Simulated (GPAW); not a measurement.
# honeycomb SnTe monolayer: dipole along the normal against field, fitted and tested on a withheld row

System: honeycomb SnTe monolayer, 1 Te and 1 Sn in the cell. Cell as run: a = 4.175, b = 4.175, c = 15.686 Å, angles 90.0, 90.0, 120.0°, 2 atoms. From the study “honeycomb SnTe monolayer in an electric field”.

Method: GPAW, PAW setups; layer in a repeated cell with vacuum, relaxation of atoms and in-plane cell; induced dipole against applied field (GPAW 26.7.0). Settings shared by all rows: cutoff 400 eV. The levels nearest the Fermi level on the mesh lie 1.90 eV apart, so the slab is gapped there: the smearing puts the Fermi level inside the gap, and from either face the ionisation energy is the work function plus 0.94 eV. Both are Kohn-Sham levels on the mesh, and semilocal gaps are too small, so the affinity tends to come out too large and the ionisation energy too small. The relaxation of atoms and cell ran in a fully periodic cell without the dipole layer, so the atoms of this polar layer felt a small spurious field. The layer's cell and atoms come from the relaxation; spin-orbit coupling and temperature are left out.

The table, with one value held back:

```csv
field (V/Å),dipole along the normal (e·Å)
-0.2,-0.0308
-0.1,0.0069
-0.05,?
0,0.0444
0.05,0.0634
0.1,0.0821
0.2,0.1196
0.3,0.1571
```

Choose a law, fit it, and give the withheld dipole along the normal (field = -0.05 V/Å).

**Law.** In a weak field the induced dipole is proportional to the field, so the points should lie on a straight line whose intercept is the permanent dipole. In symbols, p = c0 + c1 F, with dipole along the normal in e·Å.

**Fit.** Least squares on 7 rows: the means are 0.05 for F and 0.0632429 for the value; the sums about the means are Sxx = 0.175 and Sxy = 0.065765. So c1 = Sxy/Sxx = 0.3758 and c0 = 0.0632429 − c1 × 0.05 = 0.044453.

```csv
field (V/Å),computed,fit,computed − fit
-0.2,-0.0308,-0.03071,-0.00009
-0.1,0.0069,0.00687,0.00003
0,0.0444,0.04445,-0.00005
0.05,0.0634,0.06324,0.00016
0.1,0.0821,0.08203,0.00007
0.2,0.1196,0.11961,-0.00001
0.3,0.1571,0.15719,-0.00009
```

The slope, 0.376 e Å²/V, is the response of the cell; times 14.40 eV Å it is a polarisability volume α of 5.41 Å³. Over the cell's area of 15.1 Å², 4πα/A = 4.5 Å, which in a slab model is d (1 − 1/ε).

**Prediction.** At field = -0.05 V/Å the law predicts 0.02566 e·Å. The computed value is 0.0258 e·Å, 0.00014 above the prediction. The row lies between fitted rows, so this is an interpolation. The miss is 1.6 times the rms residual of the fit, 0.00008.

Wall times in the study that this comes from, which may hold more runs than are used here (GPAW, whole script, PBE, SnTe, 2 atoms, k-mesh 9×9, cutoff 400 eV): 8 runs, 13 to 55 s each, on 1 thread of Arm Neoverse V2, shared host.

[Logs are printed without paths, hosts, clocks, repeated set-up lines and the standing remarks that a program may print on its own settings, such as how far it seeks lower states.]

[Hosts, paths, dates, database ids (printed as entryN), source tags and the programs' standing remarks are cut or masked in the printed files.]
